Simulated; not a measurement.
## From LDA to G0W0: Li3MgOF3 (P4mm)

How far does one-shot GW move the LDA gap of Li3MgOF3 (P4mm)?

Calculated with an electronic-structure code; LDA, then G0W0 on it, plane waves, PAW.

The structure was built from a prototype and need not be the compound's stable phase.

## (1) Starting point

The structure is tetragonal, space group P4mm (No. 99). Conventional cell: a = 2.915 Å, b = 2.915 Å, c = 8.060 Å, α = 90.00°, β = 90.00°, γ = 90.00°. Nearest to Li lie 5 F at 1.97 to 2.06 Å and 1 O at 2.16 Å. Nearest to F lie 5 Li at 1.97 to 2.06 Å and 1 Mg at 2.16 Å. Li has 6 F at 1.97 to 2.06 Å nearest. Nearest to F lie 6 Li at 1.97 to 2.06 Å. Li has 1 O at 1.97 Å and 5 F at 1.97 to 2.06 Å nearest. F has 1 Mg at 1.97 Å and 5 Li at 1.97 to 2.06 Å nearest. It derives from LiF. Farther neighbours and most contacts between anions are not listed.

The start is a generated structure, not a measured one.

The logs state that the PAW files were generated under PBE.

## (2) Relaxing the structure

The structure is relaxed first.

This step: DFT, LDA, plane waves, PAW; PAW set soft_1.

Contents of input.yaml:

```yaml
crystal:
  lattice:
    - [2.9150477054, 0.0, 0.0]
    - [0.0, 2.9150477054, 0.0]
    - [0.0, 0.0, 8.0603324439]
  atoms:
    - { symbol: Li, position: [0.0, 0.0, 0.1337930616] }
    - { symbol: F, position: [0.5, 0.5, 0.1337930616] }
    - { symbol: Li, position: [0.5, 0.5, 0.3779310205] }
    - { symbol: F, position: [0.0, 0.0, 0.3779310205] }
    - { symbol: Li, position: [0.0, 0.0, 0.6220689795] }
    - { symbol: F, position: [0.5, 0.5, 0.6220689795] }
    - { symbol: Mg, position: [0.5, 0.5, 0.8662069384] }
    - { symbol: O, position: [0.0, 0.0, 0.8662069384] }
kpoints:
  mp_grid: { grid: [8, 8, 4] }
hamiltonian:
  xc: lda
  pseudopotentials: { kind: paw, paw: { folder: soft_1 }, xc_functional: pbe }
scf:
  occupations: { method: fermi_dirac, width: 0.02 }
relax:
  f_tol: 0.015
  max_steps: 100
  cell: {}
```

Launch:

```bash
$ dft run input.yaml --threads 4 --pin off --max-ram 17510MiB --backend cpu --events-out ev --progress --plain --runs-dir out
```

Numbers of over 12 decimals in the logs are rounded to 6 here.

The log of the run:

```text
Engine: dft, aarch64-unknown-linux-gnu
Pseudopotentials: kind: paw
Pseudopotential: Li, paw, valence charge 3, recommended cutoff 420 eV (normal), soft_1/Li.paw
Pseudopotential: F, paw, valence charge 7, recommended cutoff 420 eV (normal), soft_1/F.paw
Pseudopotential: Mg, paw, valence charge 10, recommended cutoff 420 eV (normal), soft_1/Mg.paw
Pseudopotential: O, paw, valence charge 6, recommended cutoff 420 eV (normal), soft_1/O.paw
Functional definition: SPW92
  exchange = slater_x
  correlation = pw_c
Crystal: 8 atoms, lattice volume = 68.493 Å³
Basis set: ecut = 420 eV, 1327 PW (Γ)
Bands: 31, of which v1, the nominal top of the filled ones, is band 23 counted from 1 (22 counted from 0)
Symmetry: 8 space group operations
Space group: P4mm (ITA 99), of the structure as read, at distance tolerance 4.1e-5 Å
k-points: 45 of 256 (time reversal used)
Non-local potential: Li, projectors of the file, l = 0: 3, l = 1: 2, l = 2: 1
Non-local potential: F, projectors of the file, l = 0: 2, l = 1: 2, l = 2: 1
Non-local potential: Mg, projectors of the file, l = 0: 3, l = 1: 2, l = 2: 1
Non-local potential: O, projectors of the file, l = 0: 2, l = 1: 2, l = 2: 1
PAW form: soft (Blöchl's): semilocal exchange-correlation on the pseudo side does not see the compensation charge
PAW frozen core: F, regenerated for the run's functional, and the local potential with it (the file was generated under x = pbe(κ = 0.804, μ = 0.219515), c = pbe(β = 0.066725))
PAW frozen core: Mg, regenerated for the run's functional, and the local potential with it (the file was generated under x = pbe(κ = 0.804, μ = 0.219515), c = pbe(β = 0.066725))
PAW frozen core: O, regenerated for the run's functional, and the local potential with it (the file was generated under x = pbe(κ = 0.804, μ = 0.219515), c = pbe(β = 0.066725))
PAW one-centre angular grid: Li, 110 points (default); XC on 64 Gauss nodes
PAW one-centre angular grid: F, 110 points (default); XC on 64 Gauss nodes
PAW one-centre angular grid: Mg, 110 points (default); XC on 64 Gauss nodes
PAW one-centre angular grid: O, 110 points (default); XC on 64 Gauss nodes
Initial density: superposition of atomic densities (chi_scale 0.1, normalization cell, long waves of neutral atoms (reshape's long-wave potential 2.74 eV rms, cloud 2.07 Å wide))
Initial wavefunctions: pseudopotential atomic-orbital guess
Functional: x = slater, c = lda
SCF iter   1: F=—  HF=-5459.783517 eV  |F-HF|=—  |Δ(HF+E_count)|=         —  Δρ=1.53e-1  dr2=1.45e1  ethr=3.10e-3  ⟨swp⟩=6.7  Hψ=7022  notcnv=0  defer=1
preconditioner: auto → Resta (q_TF=auto, 2.553 Å⁻¹)  ε∞=3.1  [insulator: Δε(μ)=4.412 eV  Ē_g=17.322 eV  σ=0.020 eV  W_gap=1.00  n_scr=18 (ndim 8)  ℏωp=25.4 eV  f_vac=0.000  D(μ)=0.00/eV (n_scr^D=0)  ε∞_Penn≈3.1]
SCF iter   2: F=—  HF=-5456.932419 eV  |F-HF|=—  |Δ(HF+E_count)|=    2.85e0  Δρ=5.68e-2  dr2=3.40e0  ethr=3.10e-3  ⟨swp⟩=3.1  Hψ=3118  notcnv=0  defer=155
SCF iter   3: F=—  HF=-5456.017873 eV  |F-HF|=—  |Δ(HF+E_count)|=   9.15e-1  Δρ=1.56e-2  dr2=5.54e-1  ethr=3.10e-3  ⟨swp⟩=2.6  Hψ=2859  notcnv=0  defer=149
SCF iter   4: F=—  HF=-5455.781667 eV  |F-HF|=—  |Δ(HF+E_count)|=   2.36e-1  Δρ=3.86e-3  dr2=3.23e-2  ethr=1.20e-3  ⟨swp⟩=3.2  Hψ=2235  notcnv=0  defer=145
SCF iter   5: F=—  HF=-5455.769201 eV  |F-HF|=—  |Δ(HF+E_count)|=   1.25e-2  Δρ=2.08e-3  dr2=2.96e-3  ethr=7.02e-5  ⟨swp⟩=3.7  Hψ=2801  notcnv=0  defer=135
SCF iter   6: F=—  HF=-5455.767989 eV  |F-HF|=—  |Δ(HF+E_count)|=   1.21e-3  Δρ=4.10e-4  dr2=1.66e-4  ethr=6.43e-6  ⟨swp⟩=2.8  Hψ=2577  notcnv=0  defer=135
SCF iter   7: F=—  HF=-5455.767936 eV  |F-HF|=—  |Δ(HF+E_count)|=   5.31e-5  Δρ=1.92e-4  dr2=2.22e-5  ethr=3.60e-7  ⟨swp⟩=2.0  Hψ=1699  notcnv=0  defer=135
SCF iter   8: F=—  HF=-5455.767923 eV  |F-HF|=—  |Δ(HF+E_count)|=   1.29e-5  Δρ=4.87e-5  dr2=1.42e-6  ethr=4.83e-8  ⟨swp⟩=2.0  Hψ=1848  notcnv=0  defer=135
SCF iter   9: F=-5455.767922 eV  HF=-5455.767922 eV  |F-HF|=3.72e-8  |Δ(HF+E_count)|=   4.78e-7  Δρ=9.60e-6  dr2=5.87e-8  ethr=2.17e-10  ⟨swp⟩=3.0  Hψ=5484  notcnv=0
SCF 1 converged in 9 iterations: F = -5455.767922 eV  dr2 = 5.87e-8
  greatest PAW one-centre occupation: 1.000 electrons in one spin orbital (limit 2), on the Mg atom at site 6 (counted from 0), in its partial waves of l = 1
relax step   1: F+E_penalty+E_count = -5455.76792236 eV  Δ(F+E_penalty+E_count) = +0.000e0 eV  max|allowed force component| = 7.714e-1 eV/Å  Δτ_max = 0.0000 Å  P = -5.684 GPa  Ω = 68.493 Å³  (9 SCF iters, dr2 threshold 1.00e-7 eV, accepted)
[... from here on, the SCF cycles and remarks between the steps are left out ...]
relax step   2: F+E_penalty+E_count = -5455.85659478 eV  Δ(F+E_penalty+E_count) = -8.867e-2 eV  max|allowed force component| = 5.389e-1 eV/Å  Δτ_max = 0.0233 Å  P = -3.627 GPa  Ω = 66.800 Å³  energy of the carried Pulay correction = +6.407e-3 eV  (6 SCF iters, dr2 threshold 8.00e-7 eV, accepted)
relax step   3: F+E_penalty+E_count = -5455.92884561 eV  Δ(F+E_penalty+E_count) = -7.225e-2 eV  max|allowed force component| = 1.026e-1 eV/Å  Δτ_max = 0.0516 Å  P = +1.067 GPa  Ω = 63.713 Å³  energy of the carried Pulay correction = +1.851e-2 eV  (7 SCF iters, dr2 threshold 8.00e-7 eV, accepted)
relax step   4: F+E_penalty+E_count = -5455.92972800 eV  Δ(F+E_penalty+E_count) = -8.824e-4 eV  max|allowed force component| = 5.272e-2 eV/Å  Δτ_max = 0.0143 Å  P = -0.112 GPa  Ω = 64.344 Å³  energy of the carried Pulay correction = +1.599e-2 eV  (6 SCF iters, dr2 threshold 8.00e-7 eV, accepted)
relax step   5: F+E_penalty+E_count = -5455.93034792 eV  Δ(F+E_penalty+E_count) = -6.199e-4 eV  max|allowed force component| = 3.123e-2 eV/Å  Δτ_max = 0.0103 Å  P = +0.040 GPa  Ω = 64.267 Å³  energy of the carried Pulay correction = +1.630e-2 eV  (5 SCF iters, dr2 threshold 1.74e-7 eV, accepted)
relax step   6: F+E_penalty+E_count = -5455.93040291 eV  Δ(F+E_penalty+E_count) = -5.499e-5 eV  max|allowed force component| = 1.435e-3 eV/Å  Δτ_max = 0.0044 Å  P = -0.005 GPa  Ω = 64.291 Å³  energy of the carried Pulay correction = +1.621e-2 eV  (5 SCF iters, dr2 threshold 6.10e-8 eV, accepted)
relax step   7: F+E_penalty+E_count = -5455.91910456 eV  Δ(F+E_penalty+E_count) = +1.130e-2 eV  max|allowed force component| = 1.433e-3 eV/Å  Δτ_max = 0.0000 Å  P = -0.350 GPa  Ω = 64.291 Å³  stress off target by 3.72e-1 GPa  SCF on the basis re-selected at this cell (its energy is not comparable with the rows above)  (6 SCF iters)
relax step   8: F+E_penalty+E_count = -5455.92008623 eV  Δ(F+E_penalty+E_count) = -9.817e-4 eV  max|allowed force component| = 4.367e-3 eV/Å  Δτ_max = 0.0007 Å  P = -0.014 GPa  Ω = 64.098 Å³  energy of the carried Pulay correction = +7.638e-4 eV  (4 SCF iters, dr2 threshold 3.46e-7 eV, accepted)
relax step   9: F+E_penalty+E_count = -5455.91939180 eV  Δ(F+E_penalty+E_count) = +6.944e-4 eV  max|allowed force component| = 4.337e-3 eV/Å  Δτ_max = 0.0000 Å  P = -0.027 GPa  Ω = 64.098 Å³  stress off target by 2.98e-2 GPa  SCF on the basis re-selected at this cell (its energy is not comparable with the rows above)  (6 SCF iters)
basis re-selected at this cell: Δ(F+E_penalty+E_count) = +6.944e-4 eV, ΔP = -0.013 GPa vs the last step (what re-selecting the basis moved, of the pressure what is left beyond the Pulay correction that the steps carried, after the strain that the cell walked since its last selection, with what the two solves' SCF thresholds leave and, on support functions, any second-order correction that the steps lacked; it is no m [...]
SCF converged after 6 iterations
Free energy (F): -5455.919392 eV
Harris-Foulkes:  -5455.919392 eV  (|F-HF|=1.82e-12)
Internal energy: -5455.919392 eV  (E = F + TS)
E sigma→0 (E₀):  -5455.919392 eV
Fermi energy:    8.023465 eV
--- Per-component energies (eV) ---
  E_band       = -646.860760
  E_kinetic    = 889.476010
  E_local      = -3848.256581  (includes V_loc(G=0)·N_el)
  E_nonlocal   = 460.687871
  E_hartree    = 1335.332554
  E_xc         = -355.848045
  E_vxc        = -460.682937  (∫ρ·V_xc dr)
  E_paw        = -1072.340566  (= ΣΔE_a)
  E_vpaw       = -358.754234  (= ΣTr[D̂ρ^β])
  E_aug_tail   = 0.003983  (compensation charges beyond the density's cutoff)
  E_ewald      = -2865.561774
  E_core_change = 0.587156  (= ΣΔE_core)
  E_smearing   = -0.000000  (= −TS)
  E_closure    = 0.000000  (closes the sum)
  Σ components = -5455.919392   (vs F -5455.919392, Δ=0.00e0)
--- Forces (eV/Å), atoms counted from 1 ---
  atom   1  Li     0.00000000    -0.00000000     0.00183262
  atom   2  F     -0.00000000     0.00000000    -0.00140424
  atom   3  Li     0.00000000    -0.00000000     0.00274361
  atom   4  F     -0.00000000     0.00000000    -0.00433210
  atom   5  Li     0.00000000    -0.00000000     0.00304243
  atom   6  F      0.00000000     0.00000000    -0.00141341
  atom   7  Mg    -0.00000000     0.00000000    -0.00071779
  atom   8  O      0.00000000    -0.00000000     0.00028624
  max |Σ_I F_I| component: 3.74e-5 eV/Å
--- Stress (GPa, compression-positive) ---
       -0.029768      -0.000000       0.000000
       -0.000000      -0.029768       0.000000
        0.000000       0.000000      -0.021753
  P = ⅓ Tr σ = -0.0271 GPa (-0.271 kbar)
--- Relaxed structure (7 steps of the walk, 7 accepted, 2 SCFs on fresh bases) ---
  F+E_penalty+E_count = -5455.91939180 eV   max|allowed force component| = 4.337e-3 eV/Å   (the final SCF, on the basis selected at the relaxed cell)
  cell:  # Å, volume = 64.0977 Å³
    - [2.839340, 0, 0]
    - [0, 2.839340, 0.0]
    - [0, 0.0, 7.950745]
  atoms:
    - { symbol: Li, position: [0, 0, 0.128782] }
    - { symbol: F, position: [0.500000, 0.500000, 0.134821] }
    - { symbol: Li, position: [0.500000, 0.500000, 0.374962] }
    - { symbol: F, position: [0, 0, 0.375083] }
    - { symbol: Li, position: [0, 0, 0.621087] }
    - { symbol: F, position: [0.500000, 0.500000, 0.615249] }
    - { symbol: Mg, position: [0.500000, 0.500000, 0.874991] }
    - { symbol: O, position: [0, 0, 0.875027] }
```

Run time: 15 s. Hardware: 4 threads of Arm Neoverse V2, shared host; peak memory 0.38 GiB; 55 s of CPU time.

The steps of the relaxation:

```tsv
step	energy less that of the first step (eV)	largest force component (eV/Å)	pressure (GPa)	volume (Å³)
1	0.0000	0.7714	-5.68	68.49
2	-0.0887	0.5389	-3.63	66.80
3	-0.1609	0.1026	1.07	63.71
4	-0.1618	0.0527	-0.11	64.34
5	-0.1624	0.0312	0.04	64.27
6	-0.1625	0.0014	-0.01	64.29
7*	-0.1512	0.0014	-0.35	64.29
8	-0.1522	0.0044	-0.01	64.10
9*	-0.1515	0.0043	-0.03	64.10
```

Relaxation steps marked * repeat the geometry before them on a plane-wave basis chosen anew for their cell, so energy and pressure can jump there.

Forces are held to the 8 operations that the run works with; a distortion that breaks them can't arise in this run.

```tsv
conventional cell, symmetrised	before	after	change
a (Å)	2.915	2.839	-2.6 %
b (Å)	2.915	2.839	-2.6 %
c (Å)	8.060	7.951	-1.4 %
volume (Å³/atom)	8.56	8.01	-6.4 %
```

The atoms that moved most (Å, as changes of fractional coordinates times the final cell):

```tsv
atom	dx	dy	dz	length
O8	0.000	0.000	0.070	0.070
Mg7	0.000	0.000	0.070	0.070
F6	0.000	0.000	-0.054	0.054
Li1	0.000	0.000	-0.040	0.040
Li3	0.000	0.000	-0.024	0.024
F4	0.000	0.000	-0.023	0.023
F2	0.000	0.000	0.008	0.008
Li5	0.000	0.000	-0.008	0.008
```

## (3) The LDA band structure

Levels along a band path and on the mesh show where this functional puts the band edges.

Contents of input.yaml:

```yaml
crystal:
  lattice:
    - [2.8393397145, 0.0, 0.0]
    - [0.0, 2.8393397145, 0.0]
    - [0.0, 0.0, 7.9507450672]
  atoms:
    - { symbol: Li, position: [0.0, 0.0, 0.1287816612] }
    - { symbol: F, position: [0.5, 0.5, 0.1348206115] }
    - { symbol: Li, position: [0.5, 0.5, 0.3749618514] }
    - { symbol: F, position: [0.0, 0.0, 0.3750826624] }
    - { symbol: Li, position: [0.0, 0.0, 0.621087172] }
    - { symbol: F, position: [0.5, 0.5, 0.6152487143] }
    - { symbol: Mg, position: [0.5, 0.5, 0.8749905694] }
    - { symbol: O, position: [0.0, 0.0, 0.8750267578] }
kpoints:
  mp_grid: { grid: [8, 8, 4] }
  band_path:
    path:
      - [[0.0, 0.0, 0.0], [0.0, 0.5, 0.0], [0.5, 0.5, 0.0], [0.0, 0.0, 0.0], [0.0, 0.0, 0.5], [0.0, 0.5, 0.5], [0.5, 0.5, 0.5], [0.0, 0.0, 0.5]]
      - [[0.0, 0.5, 0.0], [0.0, 0.5, 0.5]]
      - [[0.5, 0.5, 0.0], [0.5, 0.5, 0.5]]
    npoints: 10
hamiltonian:
  xc: lda
  pseudopotentials: { kind: paw, paw: { folder: soft_1 }, xc_functional: pbe }
scf:
  occupations: { method: fermi_dirac, width: 0.02 }
  n_extra_bands: 6
output:
  eigenvalues: true
  forces: true
  stress: true
  write_density: true
  write_potential: true
  elf: true
  volumetric_format: npy
```

The log of the run:

```text
[...]
Crystal: 8 atoms, lattice volume = 64.098 Å³
Basis set: ecut = 420 eV, 1247 PW (Γ)
Bands: 29, of which v1, the nominal top of the filled ones, is band 23 counted from 1 (22 counted from 0)
Symmetry: 8 space group operations
[...]
k-points: 45 of 256 (time reversal used)
[...]
SCF iter   1: F=—  HF=-5459.856990 eV  |F-HF|=—  |Δ(HF+E_count)|=         —  Δρ=1.56e-1  dr2=1.40e1  ethr=3.10e-3  ⟨swp⟩=7.0  Hψ=6514  notcnv=0
[...]
SCF iter   9: F=-5455.919392 eV  HF=-5455.919392 eV  |F-HF|=7.01e-8  |Δ(HF+E_count)|=   4.03e-8  Δρ=1.51e-5  dr2=8.82e-8  ethr=2.17e-10  ⟨swp⟩=14.9  Hψ=10775  notcnv=0
SCF 1 converged in 9 iterations: F = -5455.919392 eV  dr2 = 8.82e-8
[...]
NSCF: frozen V_eff on 93 k-points
SCF converged after 9 iterations
Free energy (F): -5455.919392 eV
[...]
Internal energy: -5455.919392 eV  (E = F + TS)
E sigma→0 (E₀):  -5455.919392 eV
Fermi energy:    8.023572 eV
[...]
--- Forces (eV/Å), atoms counted from 1 ---
  atom   1  Li    -0.00000000     0.00000000     0.00184213
  atom   2  F      0.00000000     0.00000000    -0.00135806
  atom   3  Li     0.00000000     0.00000000     0.00274169
  atom   4  F      0.00000000     0.00000000    -0.00433224
  atom   5  Li     0.00000000     0.00000000     0.00303355
  atom   6  F      0.00000000     0.00000000    -0.00145925
  atom   7  Mg    -0.00000000     0.00000000    -0.00071877
  atom   8  O     -0.00000000     0.00000000     0.00028784
  max |Σ_I F_I| component: 3.69e-5 eV/Å
--- Stress (GPa, compression-positive) ---
       -0.028610       0.000000      -0.000000
        0.000000      -0.028610       0.000000
       -0.000000       0.000000      -0.020777
  P = ⅓ Tr σ = -0.0260 GPa (-0.260 kbar)
--- Band table (eV; the first three rows and the last of 45) ---
  k-point 0: bands = [... 19 lower, 2.0109, 3.7069, 4.8553, 4.8553, 11.1247, 13.6187, 14.2099, 16.3034, ... 2 higher]
  k-point 1: bands = [... 19 lower, 2.0174, 3.6895, 4.8548, 4.8548, 11.2955, 12.8583, 15.0730, 16.3359, ... 2 higher]
  k-point 2: bands = [... 19 lower, 2.0239, 3.6713, 4.8542, 4.8542, 11.5917, 12.2846, 15.9167, 16.3711, ... 2 higher]
  k-point 44: bands = [... 19 lower, 1.2736, 2.5658, 2.5658, 4.3591, 15.6701, 15.6701, 16.3624, 17.1021, ... 2 higher]
```

The job ended after 4.2 s (4 threads; peak memory 0.4 GiB; 16 s of CPU time).

This step gave:

| Item | Value |
| --- | --- |
| pressure | -0.02600 GPa |
| filled bands | 23 |
| gap | 6.269 eV |
| valence top at | Γ |
| conduction bottom at | Γ |
| least direct gap | 6.269 eV |

Over mesh and path the gap is 6.269 eV, direct, at k = Γ.

The electronic bands at the labelled points (eV, zero at the top of the highest nominally filled band):

```tsv
point	band 20	band 21	band 22	band 23	band 24	band 25	band 26	band 27
Γ	-2.84	-1.15	0.00	0.00	6.27	8.76	9.35	11.45
halfway	-2.81	-1.63	-1.03	-0.02	7.60	8.69	8.86	11.46
X	-2.85	-2.47	-0.83	-0.04	7.64	8.42	9.31	10.16
halfway	-3.48	-2.39	-1.31	-0.69	9.25	10.17	10.61	11.60
M	-3.59	-2.24	-2.24	-0.49	10.81	10.81	11.57	12.16
halfway	-3.14	-1.53	-1.33	-0.82	8.87	9.39	9.88	12.00
Γ	-2.84	-1.15	0.00	0.00	6.27	8.76	9.35	11.45
halfway	-2.84	-1.17	0.00	0.00	6.44	8.00	10.22	11.48
Z	-2.83	-1.18	0.00	0.00	6.74	7.43	11.06	11.52
halfway	-2.80	-1.60	-0.96	-0.02	7.79	7.80	10.39	10.53
R	-2.85	-2.73	-0.95	-0.04	8.15	8.63	8.73	9.77
halfway	-3.44	-2.42	-1.30	-0.73	9.53	10.11	10.29	11.44
A	-3.58	-2.29	-2.29	-0.50	10.81	10.81	11.51	12.25
halfway	-3.14	-1.57	-1.35	-0.83	8.91	9.03	10.85	11.56
Z	-2.83	-1.18	0.00	0.00	6.74	7.43	11.06	11.52
jump to X	-2.85	-2.47	-0.83	-0.04	7.64	8.42	9.31	10.16
halfway	-2.85	-2.58	-0.89	-0.04	7.83	8.55	9.04	9.98
R	-2.85	-2.73	-0.95	-0.04	8.15	8.63	8.73	9.77
jump to M	-3.59	-2.24	-2.24	-0.49	10.81	10.81	11.57	12.16
halfway	-3.58	-2.26	-2.26	-0.49	10.81	10.81	11.54	12.19
A	-3.58	-2.29	-2.29	-0.50	10.81	10.81	11.51	12.25
```

Valence density in the ca plane at fractional y = 0.000, with atoms of Li and F and O within 0.2 Å of it. It is the smooth field of the valence electrons, not physical close to the nuclei.

Ten steps, logarithmic in the rise over the least value, from '_' (0 e/Å³) to '@' (12 e/Å³), each cell a mean:
```
::--####==..==##@@%%==..--####--::==##%%##==
..__::::____::++**++::____::::__..--++++++--
______________::::::..____________..::--::..
____________________________________......__
______________......______________....::....
____________..--==--..____________::--==--::
....++++::..--**##**--..::++++....--**##**==
::==%%%%++..++%%@@%%++..++%%%%==::++##%%%%++
```
Columns run along c (8.0 Å), rows up along a (2.8 Å). Atoms in or near the plane, at fractional coordinates: Li at (0.13, 0.00), F at (0.38, 0.00), Li at (0.62, 0.00), O at (0.88, 0.00).

Electrostatic potential energy in the ca plane at fractional y = 0.000, with atoms of Li and F and O within 0.2 Å of it. With pseudopotentials it is smooth inside the atoms' cores, unlike the true potential.

Ten even steps from '_' (-35 eV) to '@' (10 eV), each cell a mean:
```
@@**::::++@@%%..__..##@@++::::**@@%%::__::%%
@@%%##**%%@@@@##++##@@@@%%**##%%@@@@##++##@@
@@@@@@@@@@@@@@@@@@@@@@@@@@@@@@@@@@@@@@@@@@@@
@@@@@@@@@@@@@@@@@@@@@@@@@@@@@@@@@@@@@@@@@@@@
@@@@@@@@@@@@@@@@@@@@@@@@@@@@@@@@@@@@@@@@@@@@
@@@@%%%%@@@@@@@@%%@@@@@@@@%%%%@@@@@@@@%%@@@@
@@##====##@@@@==..--@@@@##====##@@@@==::==@@
@@**..__==%%##______**%%++__..++@@##..__..##
```
Columns run along c (8.0 Å; values clipped at the 3rd and 97th percentile), rows up along a (2.8 Å). Atoms in or near the plane, at fractional coordinates: Li at (0.13, 0.00), F at (0.38, 0.00), Li at (0.62, 0.00), O at (0.88, 0.00).

(Part 1 of 2 ends here.)

[Paths, hosts, dates, memory and timing lines, banners, echoed tables and standing remarks are left out of the program output.]

[Logs are printed without paths, hosts, clocks, repeated set-up lines and the standing remarks that a program may print on its own settings, such as how far it seeks lower states.]

[Runs of the session that timed out or met a known fault of the program may be left out.]

[Cells called generated may have been cut or substituted from an entry of the Crystallography Open Database or the Materials Project.]

[Hosts, paths, dates, database ids (printed as entryN), source tags and the programs' standing remarks are cut or masked in the printed files.]

[Where an RPA ε∞ is given, it is that of the G0W0 mesh and is not shown converged in it. Names of k-points follow the symmetry that the program found, which can be lower than the space group named. Band edges on a path are those of the sampled points; other points can move an edge, and change direct to indirect where valleys lie close.]

[Hybrid gaps are those of their k-mesh and are not shown converged in it.]
